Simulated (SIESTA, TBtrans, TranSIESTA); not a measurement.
# Green-function transport: Ag(111) with the stacking steps - + -, part 2 of 5

A study of how the conductance of Ag(111) with the stacking steps - + - changes with the level of theory. The current runs along the third cell vector; the first and last atoms are layers of the leads.

SIESTA 5.4.2, TranSIESTA 5.4.2 and TBtrans 5.4.2; PBE, numerical atomic orbitals (DZP), PseudoDojo norm-conserving files converted to PSML; other levels are named step by step (the session's first sound run).

So far. Step 2 (Bulk run of the lead): SIESTA lists orbital radii in bohr. The longest on the lead's atoms, 6.90 bohr, is 3.65 Å, so two such orbitals overlap up to 7.30 Å; the nearest atoms of layers two apart are 9.73 Å apart. The projectors of the pseudopotentials let the Hamiltonian reach a little farther than the overlap. Step 3 (The junction at zero bias, case PBE, DZP): The open region is not held to a fixed charge; it ends 0.0030 electron under neutrality, which is small.

**4. Transmission at zero bias, case PBE, DZP**

This step: PBE, numerical atomic orbitals (DZP), PseudoDojo norm-conserving files converted to PSML; open system by non-equilibrium Green functions (TBtrans 5.4.2).

T(E) comes from the Green function of the saved Hamiltonian with both leads attached, energy by energy.

TBT.fdf reads:

```
TS.Voltage 0 eV
%block TBT.k
  18 0 0 0.0
  0 18 0 0.0
  0 0 1 0.0
%endblock TBT.k
%block TBT.Contour.line
  from -1.02 eV to 1.02 eV
  delta 0.04 eV
  method mid-rule
%endblock TBT.Contour.line
TBT.T.Bulk true
TBT.DOS.Gf true
TBT.T.Eig 0
TBT.Elecs.Eta 0.0001 eV
%include DEV.fdf
```

Started as:

```sh
$ OMP_NUM_THREADS=1 mpirun -n 4 tbtrans TBT.fdf > dzp.tbt0.out
```

The log of the run:

```text
[set-up: chosen lines alone; mixer, timer, moment and ruler lines and repeats of a warning are left out throughout]
                           *  WELCOME TO TBtrans  *
reinit: Reading from file TBT.fdf
reinit: System Label: DEV
tbt: Number of transport k-points = 164
tbt: Electronic temperature (reference)             =  300.0000 K
tbt: No applied bias
tbt:           >> Electrodes <<
tbt: >> Left
tbt:   Chemical shift                               =    0.000000 eV
tbt:   Electronic temperature                       =  300.000000 K
tbt:   Electrode self-energy imaginary Eta          =  0.1000E-03 eV
tbt: >> Right
tbt:   Chemical shift                               =    0.000000 eV
tbt:   Electronic temperature                       =  300.000000 K
tbt:   Electrode self-energy imaginary Eta          =  0.1000E-03 eV
ts:              >> TBtrans contour <<
 Left principal cell is perfect!
 Right principal cell is perfect!
Region (10): [A]-device
  [ 4 -- 13 ]
  [ 1 -- 3 ]
  [ 4 -- 6 ]
  [ 14 -- 16 ]
  [ 11 -- 13 ]
Region (6): [TRI] device region
tbt: [memory] sum of electrode and sparse: 5.203 MB
tbt: Estimated file size of DEV.TBT.nc: 9.805 MB
[...]
Currents (ensure entire Fermi function window):
Left -> Right, V [V] / I [A]:  0.00000     V /  0.00000     A
Left -> Right, V [V] / P [W]:  0.00000     V /  0.00000     W
```

Wall time 44 s (4 MPI ranks of Arm Neoverse V2, shared host); peak memory 0.18 GiB.

This step gave:

* transmission at the Fermi level: 0.7839
* open channels of the lead: 0.8053
* conductance: 0.7883 G₀
* conductance per area: 8.19e14 S/m²

One spin. Table of transmission by energy, zero at the Fermi level:

energy (eV), transmission and a bar from the least value:
```
   -1.000      0.651 
   -0.920      0.651 
   -0.800      0.652 
   -0.720      0.659 #
   -0.600      0.670 ##
   -0.520      0.705 #######
   -0.440      0.742 ############
   -0.320      0.769 ################
   -0.240      0.776 ################
   -0.160      0.778 #################
   -0.040      0.791 ##################
    0.000      0.784 #################
    0.040      0.792 ###################
    0.160      0.797 ###################
    0.240      0.803 ####################
    0.280      0.804 ####################
    0.320      0.803 ####################
    0.440      0.785 ##################
    0.520      0.787 ##################
    0.600      0.794 ###################
    0.720      0.877 ##############################
    0.800      0.879 ##############################
    0.920      0.879 ##############################
    1.000      0.879 ##############################
```

At the mean Fermi level; k in fractions of b1, b2. Transmission by k, the first 40 of 164 rows:

| k1 | k2 | weight | t |
| --- | --- | --- | --- |
| -0.4444 | -2.09e-17 | 0.006173 | 0.9975 |
| -0.3889 | 2.33e-17 | 0.006173 | 0.9999 |
| -0.3333 | -3.27e-18 | 0.006173 | 0.9999 |
| -0.2778 | 1.98e-18 | 0.006173 | 0.9999 |
| -0.2222 | -1.04e-17 | 0.006173 | 0.9999 |
| -0.1667 | -1.64e-18 | 0.006173 | 0.9999 |
| -0.1111 | -5.22e-18 | 0.006173 | 0.9999 |
| -0.05556 | -2.61e-18 | 0.006173 | 2.21e-6 |
| 0 | 0 | 0.003086 | 8.59e-10 |
| 0.5 | 2.97e-17 | 0.003086 | 0.001603 |
| -0.4444 | 0.05556 | 0.006173 | 0.6728 |
| -0.3889 | 0.05556 | 0.006173 | 0.9999 |
| -0.3333 | 0.05556 | 0.006173 | 0.9999 |
| -0.2778 | 0.05556 | 0.006173 | 0.9999 |
| -0.2222 | 0.05556 | 0.006173 | 0.9999 |
| -0.1667 | 0.05556 | 0.006173 | 0.9999 |
| -0.1111 | 0.05556 | 0.006173 | 0.9999 |
| -0.05556 | 0.05556 | 0.006173 | 0.9997 |
| 0 | 0.05556 | 0.006173 | 2.21e-6 |
| 0.05556 | 0.05556 | 0.006173 | 2.21e-6 |
| 0.1111 | 0.05556 | 0.006173 | 0.9997 |
| 0.1667 | 0.05556 | 0.006173 | 0.9999 |
| 0.2222 | 0.05556 | 0.006173 | 0.9999 |
| 0.2778 | 0.05556 | 0.006173 | 0.9999 |
| 0.3333 | 0.05556 | 0.006173 | 0.9999 |
| 0.3889 | 0.05556 | 0.006173 | 0.9999 |
| 0.4444 | 0.05556 | 0.006173 | 0.9999 |
| 0.5 | 0.05556 | 0.006173 | 0.6719 |
| -0.4444 | 0.1111 | 0.006173 | 7.11e-17 |
| -0.3889 | 0.1111 | 0.006173 | 0.9969 |
| -0.3333 | 0.1111 | 0.006173 | 0.9999 |
| -0.2778 | 0.1111 | 0.006173 | 0.9998 |
| -0.2222 | 0.1111 | 0.006173 | 0.9998 |
| -0.1667 | 0.1111 | 0.006173 | 0.9999 |
| -0.1111 | 0.1111 | 0.006173 | 0.9999 |
| -0.05556 | 0.1111 | 0.006173 | 0.9999 |
| 0 | 0.1111 | 0.006173 | 0.9999 |
| 0.05556 | 0.1111 | 0.006173 | 0.9997 |
| 0.1111 | 0.1111 | 0.006173 | 0.9999 |
| 0.1667 | 0.1111 | 0.006173 | 0.9999 |

Mulliken DOS an atom, one spin over height of the atomic layer and energy from the Fermi level.

Values in states/eV, 22 rows by 10 columns, each cell a mean:
```
0.128 0.135 0.130 0.130 0.129 0.130 0.134 0.134 0.134 0.127
0.134 0.141 0.138 0.137 0.136 0.136 0.141 0.142 0.141 0.132
0.145 0.152 0.152 0.154 0.154 0.152 0.153 0.155 0.156 0.145
0.177 0.188 0.193 0.194 0.195 0.196 0.189 0.190 0.193 0.182
0.134 0.145 0.149 0.147 0.148 0.151 0.147 0.144 0.140 0.130
0.113 0.116 0.111 0.106 0.106 0.111 0.115 0.118 0.122 0.114
0.109 0.114 0.109 0.108 0.108 0.109 0.112 0.113 0.118 0.114
0.104 0.111 0.108 0.112 0.112 0.108 0.110 0.108 0.109 0.106
0.106 0.113 0.113 0.122 0.122 0.113 0.112 0.109 0.110 0.107
0.109 0.116 0.120 0.128 0.128 0.119 0.115 0.114 0.112 0.107
0.112 0.122 0.131 0.142 0.141 0.131 0.121 0.118 0.117 0.111
0.124 0.139 0.148 0.148 0.149 0.149 0.138 0.133 0.127 0.116
0.137 0.146 0.144 0.135 0.136 0.145 0.147 0.151 0.147 0.129
0.144 0.150 0.148 0.141 0.140 0.147 0.149 0.156 0.162 0.150
0.150 0.160 0.161 0.155 0.155 0.161 0.162 0.165 0.164 0.148
0.149 0.153 0.150 0.146 0.147 0.152 0.154 0.161 0.166 0.156
0.134 0.144 0.150 0.153 0.154 0.155 0.150 0.149 0.147 0.137
0.083 0.087 0.088 0.092 0.092 0.088 0.087 0.087 0.087 0.083
0.085 0.092 0.098 0.102 0.102 0.098 0.092 0.089 0.088 0.085
0.092 0.099 0.100 0.097 0.097 0.100 0.099 0.098 0.095 0.088
0.099 0.102 0.098 0.093 0.094 0.098 0.102 0.106 0.107 0.099
0.100 0.103 0.099 0.097 0.097 0.098 0.102 0.107 0.109 0.104
```
Columns: height of the atomic layer (Å) from 8.39 to 29.9; rows upwards: energy from the Fermi level (eV) from -1 to 1.

One spin. Open channels of the lead against energy, zero at the Fermi level:

| energy (eV) | open channels of the lead |
| --- | --- |
| -1.000 | 0.670 |
| -0.920 | 0.670 |
| -0.880 | 0.670 |
| -0.800 | 0.670 |
| -0.720 | 0.670 |
| -0.640 | 0.670 |
| -0.600 | 0.670 |
| -0.520 | 0.707 |
| -0.440 | 0.744 |
| -0.360 | 0.781 |
| -0.320 | 0.818 |
| -0.240 | 0.824 |
| -0.160 | 0.824 |
| -0.120 | 0.824 |
| -0.040 | 0.824 |
| 0.000 | 0.805 |
| 0.040 | 0.805 |
| 0.120 | 0.805 |
| 0.160 | 0.805 |
| 0.240 | 0.805 |
| 0.320 | 0.805 |
| 0.360 | 0.805 |
| 0.440 | 0.805 |
| 0.520 | 0.805 |
| 0.600 | 0.805 |
| 0.640 | 0.842 |
| 0.720 | 0.879 |
| 0.800 | 0.879 |
| 0.880 | 0.879 |
| 0.920 | 0.879 |
| 1.000 | 0.879 |

One spin; device region. The density of states, device by energy, zero at the Fermi level; read off at these points:

| energy (eV) | density of states, device (states/eV) |
| --- | --- |
| -1.000 | 1.02 |
| -0.960 | 1.02 |
| -0.880 | 0.997 |
| -0.840 | 0.983 |
| -0.800 | 0.970 |
| -0.720 | 0.945 |
| -0.680 | 0.923 |
| -0.640 | 0.896 |
| -0.560 | 0.853 |
| -0.520 | 1.43 |
| -0.480 | 1.80 |
| -0.440 | 1.42 |
| -0.400 | 1.60 |
| -0.360 | 1.62 |
| -0.280 | 1.53 |
| -0.240 | 1.49 |
| -0.200 | 1.46 |
| -0.120 | 1.40 |
| -0.080 | 1.39 |
| -0.040 | 1.40 |
| 0.000 | 1.29 |
| 0.040 | 1.25 |
| 0.080 | 1.21 |
| 0.120 | 1.18 |
| 0.200 | 1.14 |
| 0.240 | 1.12 |
| 0.280 | 1.10 |
| 0.360 | 1.08 |
| 0.400 | 1.14 |
| 0.440 | 1.09 |
| 0.520 | 1.13 |
| 0.560 | 1.14 |
| 0.640 | 1.74 |
| 0.680 | 2.06 |
| 0.720 | 1.79 |
| 0.800 | 1.49 |
| 0.840 | 1.42 |
| 0.880 | 1.38 |
| 0.960 | 1.31 |
| 1.000 | 1.30 |

The conductance is 0.788 G0. By hand: With G0 = 2e²/h = 77.48 µS, G = 0.788 × 77.48 µS = 61.1 µS, a resistance of 16.4 kΩ a cell. Per area that is a resistance of 0.00122 Ω µm².

**5. The junction at zero bias, case periodic cell**

This step: PBE, numerical atomic orbitals (DZP), PseudoDojo norm-conserving files converted to PSML; periodic run of the junction (SIESTA 5.4.2).

Changed here: periodic cell. A periodic run needs no contour and no self-energies in its cycle; at zero bias it agrees with the open one where the leads screen well.

DEV.fdf reads:

```
SystemLabel DEV
NumberOfAtoms 16
NumberOfSpecies 1
%block ChemicalSpeciesLabel
  1 47 Ag
%endblock ChemicalSpeciesLabel
LatticeConstant 1.0 Ang
%block LatticeVectors
  2.934493 0.000000 0.000000
  1.467247 2.541346 0.000000
  0.000000 0.000000 38.336058
%endblock LatticeVectors
AtomicCoordinatesFormat Ang
%block AtomicCoordinatesAndAtomicSpecies
  0.000000 0.000000 1.198002 1
  1.467247 0.847115 3.594005 1
  2.934493 1.694230 5.990009 1
  0.000000 0.000000 8.386013 1
  1.467247 0.847115 10.782016 1
  2.934493 1.694230 13.178020 1
  1.467247 0.847115 15.574024 1
  2.934493 1.694230 17.970027 1
  1.467247 0.847115 20.366031 1
  2.934493 1.694230 22.762034 1
  0.000000 0.000000 25.158038 1
  1.467247 0.847115 27.554042 1
  2.934493 1.694230 29.950045 1
  0.000000 0.000000 32.346049 1
  1.467247 0.847115 34.742052 1
  2.934493 1.694230 37.138056 1
%endblock AtomicCoordinatesAndAtomicSpecies
XC.Functional GGA
XC.Authors PBE
PAO.BasisSize DZP
PAO.EnergyShift 0.01 Ry
PAO.SplitNorm 0.15
Mesh.Cutoff 300 Ry
ElectronicTemperature 300 K
Spin non-polarized
MaxSCFIterations 200
SCF.MustConverge true
SCF.DM.Tolerance 0.0001
SCF.H.Tolerance 0.001 eV
SCF.Mixer.Method Pulay
SCF.Mixer.Weight 0.05
SCF.Mixer.History 10
WriteMullikenPop 1
%block kgrid.MonkhorstPack
  10 0 0 0.0
  0 10 0 0.0
  0 0 2 0.0
%endblock kgrid.MonkhorstPack
%block TS.Elecs
  Left
  Right
%endblock TS.Elecs
%block TS.Elec.Left
  HS ELEC.TSHS
  DM-init bulk
  chemical-potential Left
  semi-inf-direction -A3
  electrode-position 1
  bulk true
  Eta 0.0001 eV
  Out-of-core true
  tbt.Out-of-core false
%endblock TS.Elec.Left
%block TS.Elec.Right
  HS ELEC.TSHS
  DM-init bulk
  chemical-potential Right
  semi-inf-direction +A3
  electrode-position end -1
  bulk true
  Eta 0.0001 eV
  Out-of-core true
  tbt.Out-of-core false
%endblock TS.Elec.Right
%block TS.ChemPots
  Left
  Right
%endblock TS.ChemPots
%block TS.ChemPot.Left
  mu V/2
  contour.eq
    begin
      C-Left
      T-Left
    end
%endblock TS.ChemPot.Left
%block TS.Contour.C-Left
  part circle
  from -110.0 eV + V/2 to -10 kT + V/2
  points 40
  method g-legendre
%endblock TS.Contour.C-Left
%block TS.Contour.T-Left
  part tail
  from prev to inf
  points 10
  method g-fermi
%endblock TS.Contour.T-Left
%block TS.ChemPot.Right
  mu -V/2
  contour.eq
    begin
      C-Right
      T-Right
    end
%endblock TS.ChemPot.Right
%block TS.Contour.C-Right
  part circle
  from -110.0 eV - V/2 to -10 kT - V/2
  points 40
  method g-legendre
%endblock TS.Contour.C-Right
%block TS.Contour.T-Right
  part tail
  from prev to inf
  points 10
  method g-fermi
%endblock TS.Contour.T-Right
TS.Elecs.Neglect.Principal true
TS.Contours.Eq.Pole 2.5 eV
%block TS.Contours.nEq
  neq
%endblock TS.Contours.nEq
%block TS.Contour.nEq.neq
  part line
  from -|V|/2 - 5 kT to |V|/2 + 5 kT
  delta 0.02 eV
  method mid-rule
%endblock TS.Contour.nEq.neq
Diag.ParallelOverK true
SaveElectrostaticPotential true
DM.UseSaveDM true
SolutionMethod diagon
TS.HS.Save true
```

Started as:

```sh
$ OMP_NUM_THREADS=1 mpirun -n 4 siesta DEV.fdf > periodic.scf0.out
```

The log of the run:

```text
[...]
initatomlists: Number of atoms, orbitals, and projectors:     16   304   288
siesta: k-grid: Number of k-points = 116
Attempting to read DM from file... Failed...
InitMesh: MESH = 30 x 30 x 400 = 360000
[...]
iscf     Eharris(eV)        E_KS(eV)     FreeEng(eV)     dDmax    Ef(eV) dHmax(eV)
[...]
scf:   17   -67474.067630   -67474.067629   -67474.077991  0.000112 -2.161565  0.004336
   scf:   18   -67474.067629   -67474.067629   -67474.077992  0.000074 -2.161446  0.001912
   scf:   19   -67474.067630   -67474.067630   -67474.077992  0.000089 -2.161606  0.001062
   scf:   20   -67474.067629   -67474.067629   -67474.077992  0.000073 -2.161515  0.000849
[...]
SCF Convergence by DM+H criterion
max |DM_out - DM_in|         :     0.0000731460
max |H_out - H_in|      (eV) :     0.0008487699
SCF cycle converged after 20 iterations
siesta:         Total =  -67474.067629
siesta:         Fermi =      -2.161515
Job completed
```

Run time: 73 s. Hardware: 4 MPI ranks; peak memory 0.9 GiB.

Counted from each run's Fermi level, the end layer's on-site energies lie 0.035 eV from those of the bulk electrode, a small step on average.

**6. Transmission at zero bias, case periodic cell**

This step: PBE, numerical atomic orbitals (DZP), PseudoDojo norm-conserving files converted to PSML; Hamiltonian of the periodic cell between leads' self-energies (TBtrans 5.4.2).

Changes to TBT.fdf since step 4:

```diff
@@ -1,2 +1,3 @@
 TS.Voltage 0 eV
+TBT.HS DEV.TSHS
 %block TBT.k
```

Started as:

```sh
$ OMP_NUM_THREADS=1 mpirun -n 4 tbtrans TBT.fdf > periodic.tbt0.out
```

The log of the run:

```text
[set-up: chosen lines alone; mixer, timer, moment and ruler lines and repeats of a warning are left out throughout]
                           *  WELCOME TO TBtrans  *
reinit: Reading from file TBT.fdf
reinit: System Label: DEV
tbt: Number of transport k-points = 164
tbt: Electronic temperature (reference)             =  300.0000 K
tbt: No applied bias
tbt:           >> Electrodes <<
tbt: >> Left
tbt:   Chemical shift                               =    0.000000 eV
tbt:   Electronic temperature                       =  300.000000 K
[...]
tbt:   Electronic temperature                       =  300.000000 K
tbt:   Electrode self-energy imaginary Eta          =  0.1000E-03 eV
ts:              >> TBtrans contour <<
 Left principal cell is perfect!
 Right principal cell is perfect!
Region (10): [A]-device
  [ 4 -- 13 ]
  [ 1 -- 3 ]
  [ 4 -- 6 ]
  [ 14 -- 16 ]
  [ 11 -- 13 ]
Region (6): [TRI] device region
tbt: [memory] sum of electrode and sparse: 5.203 MB
tbt: Estimated file size of DEV.TBT.nc: 9.805 MB
[...]
Currents (ensure entire Fermi function window):
Left -> Right, V [V] / I [A]:  0.00000     V /  0.00000     A
Left -> Right, V [V] / P [W]:  0.00000     V /  0.00000     W
```

Elapsed: 45 s, on 4 MPI ranks; peak memory 0.19 GiB.

One spin. The transmission by energy, zero at the Fermi level:

| energy (eV) | transmission |
| --- | --- |
| -1.000 | 0.651 |
| -0.960 | 0.651 |
| -0.880 | 0.651 |
| -0.840 | 0.651 |
| -0.800 | 0.651 |
| -0.720 | 0.657 |
| -0.680 | 0.663 |
| -0.640 | 0.667 |
| -0.560 | 0.670 |
| -0.520 | 0.689 |
| -0.440 | 0.740 |
| -0.400 | 0.742 |
| -0.360 | 0.748 |
| -0.280 | 0.774 |
| -0.240 | 0.775 |
| -0.200 | 0.777 |
| -0.120 | 0.778 |
| -0.080 | 0.780 |
| -0.040 | 0.784 |
| 0.000 | 0.779 |
| 0.040 | 0.789 |
| 0.080 | 0.794 |
| 0.120 | 0.796 |
| 0.200 | 0.798 |
| 0.240 | 0.801 |
| 0.280 | 0.803 |
| 0.360 | 0.802 |
| 0.400 | 0.795 |
| 0.440 | 0.785 |
| 0.520 | 0.786 |
| 0.560 | 0.787 |
| 0.640 | 0.818 |
| 0.680 | 0.840 |
| 0.720 | 0.867 |
| 0.800 | 0.878 |
| 0.840 | 0.879 |
| 0.880 | 0.879 |
| 0.960 | 0.879 |
| 1.000 | 0.878 |

The conductance is 0.784 G0, 0.56 % under that of the case PBE, DZP. Per area that is a resistance of 0.00123 Ω µm², or 0.0415 fΩ m² once the contact resistance of the lead's 0.8113 channels (thermal mean) is taken off.

**7. Self-consistent junction, 0 V, case energy shift 0.02 Ry**

This step: PBE, numerical atomic orbitals (DZP), PseudoDojo norm-conserving files converted to PSML; open system by non-equilibrium Green functions (TranSIESTA 5.4.2).

Changed here: energy shift 0.02 Ry. The energy shift sets how far the orbitals reach: a smaller one gives longer tails, which matter for tunnelling. The electrode was run again at this level first.

Changes to DEV.fdf since step 5:

```diff
@@ -34,3 +34,3 @@
 PAO.BasisSize DZP
-PAO.EnergyShift 0.01 Ry
+PAO.EnergyShift 0.02 Ry
 PAO.SplitNorm 0.15
@@ -41,4 +41,6 @@
 SCF.MustConverge true
-SCF.DM.Tolerance 0.0001
-SCF.H.Tolerance 0.001 eV
+SCF.DM.Tolerance 0.002
+SCF.H.Tolerance 0.03 eV
+TS.SCF.DM.Tolerance 0.0001
+TS.SCF.H.Tolerance 2.205e-04 Ry
 SCF.Mixer.Method Pulay
@@ -136,3 +138,5 @@
 DM.UseSaveDM true
-SolutionMethod diagon
-TS.HS.Save true
+SolutionMethod transiesta
+TS.Voltage 0 eV
+TS.SCF.dQ.Converge false
+TS.Contours.nEq.Eta 0.005 eV
```

Started as:

```sh
$ OMP_NUM_THREADS=1 mpirun -n 4 siesta DEV.fdf > short.scf0.out
```

The log of the run:

```text
[...]
initatomlists: Number of atoms, orbitals, and projectors:     16   304   288
siesta: k-grid: Number of k-points = 116
ts: Voltage                                         =    0.0000 Volts
Attempting to read DM, EDM from TSDE file... Failed...
Attempting to read DM from file... Failed...
InitMesh: MESH = 30 x 30 x 400 = 360000
[...]
iscf     Eharris(eV)        E_KS(eV)     FreeEng(eV)     dDmax    Ef(eV) dHmax(eV)
[...]
ts-scf:    7   -75790.074854   -75790.065261   -75790.065261  0.000200 -2.649873  0.017643
[...]
ts-scf:    9   -75790.097739   -75790.089771   -75790.089771  0.000084 -2.649873  0.005833
ts-q:   189.715    56.715     0.284    56.715     0.284 -0.178E-02
ts-scf:   10   -75790.097358   -75790.093428   -75790.093428  0.000036 -2.649873  0.002779
[...]
SCF Convergence by DM+H criterion
max |DM_out - DM_in|         :     0.0000363061
max |H_out - H_in|      (eV) :     0.0027789828
     Q(TS) - Q(dev)          :    -0.0017750145
SCF cycle converged after 10 iterations
Total charge                  [Q]  :    303.99822
Excess charge                [dQ]  : -1.77501E-03
siesta:         Total =  -67456.698375
siesta:         Fermi =      -2.649873
Job completed
```

Wall time 96 s (4 MPI ranks); peak memory 0.84 GiB.

The open region is not held to a fixed charge; it ends 0.0018 electron under neutrality, which is small.

**8. Transmission at zero bias, case energy shift 0.02 Ry**

This step: PBE, numerical atomic orbitals (DZP), PseudoDojo norm-conserving files converted to PSML; open system by non-equilibrium Green functions (TBtrans 5.4.2).

Changes to TBT.fdf since step 6:

```diff
@@ -1,3 +1,2 @@
 TS.Voltage 0 eV
-TBT.HS DEV.TSHS
 %block TBT.k
```

Started as:

```sh
$ OMP_NUM_THREADS=1 mpirun -n 4 tbtrans TBT.fdf > short.tbt0.out
```

The log of the run:

```text
[set-up: chosen lines alone; mixer, timer, moment and ruler lines and repeats of a warning are left out throughout]
                           *  WELCOME TO TBtrans  *
reinit: Reading from file TBT.fdf
reinit: System Label: DEV
tbt: Number of transport k-points = 164
tbt: Electronic temperature (reference)             =  300.0000 K
tbt: No applied bias
tbt:           >> Electrodes <<
tbt: >> Left
tbt:   Chemical shift                               =    0.000000 eV
tbt:   Electronic temperature                       =  300.000000 K
[...]
tbt:   Electronic temperature                       =  300.000000 K
tbt:   Electrode self-energy imaginary Eta          =  0.1000E-03 eV
ts:              >> TBtrans contour <<
 Left principal cell is perfect!
 Right principal cell is perfect!
Region (10): [A]-device
  [ 4 -- 13 ]
  [ 1 -- 3 ]
  [ 4 -- 5 ]
  [ 14 -- 16 ]
  [ 12 -- 13 ]
Region (6): [TRI] device region
tbt: [memory] sum of electrode and sparse: 4.186 MB
tbt: Estimated file size of DEV.TBT.nc: 9.805 MB
[...]
Currents (ensure entire Fermi function window):
Left -> Right, V [V] / I [A]:  0.00000     V /  0.00000     A
Left -> Right, V [V] / P [W]:  0.00000     V /  0.00000     W
```

Wall time 43 s (4 MPI ranks); peak memory 0.19 GiB.

One spin. Transmission against energy, zero at the Fermi level:

energy (eV), transmission and a bar from the least value:
```
   -1.000      0.651 
   -0.920      0.651 
   -0.880      0.651 
   -0.800      0.651 
   -0.720      0.657 #
   -0.640      0.668 ##
   -0.600      0.669 ##
   -0.520      0.693 ######
   -0.440      0.740 ############
   -0.360      0.749 #############
   -0.320      0.757 ##############
   -0.240      0.774 ################
   -0.160      0.777 #################
   -0.120      0.778 #################
   -0.040      0.769 ################
    0.000      0.781 #################
    0.040      0.791 ##################
    0.120      0.796 ###################
    0.160      0.797 ###################
    0.240      0.803 ####################
    0.280      0.803 ####################
    0.320      0.802 ####################
    0.360      0.802 ####################
    0.440      0.784 #################
    0.520      0.786 ##################
    0.600      0.790 ##################
    0.640      0.828 #######################
    0.720      0.870 #############################
    0.800      0.879 ##############################
    0.880      0.879 ##############################
    0.920      0.879 ##############################
    1.000      0.879 ##############################
```

The conductance is 0.782 G0, 0.83 % under that of the case PBE, DZP. Per area that is a resistance of 0.00123 Ω µm², or 0.0386 fΩ m² once the contact resistance of the lead's 0.8071 channels (thermal mean) is taken off.

(Continued in part 3 of 5.)

[Logs are printed without paths, hosts, clocks, repeated set-up lines and the standing remarks that a program may print on its own settings, such as how far it seeks lower states.]

[Hosts, paths, dates, database ids (printed as entryN), source tags and the programs' standing remarks are cut or masked in the printed files.]

[The hand estimate by Mott's formula is printed only where it lies within 25 % of the full integral.]
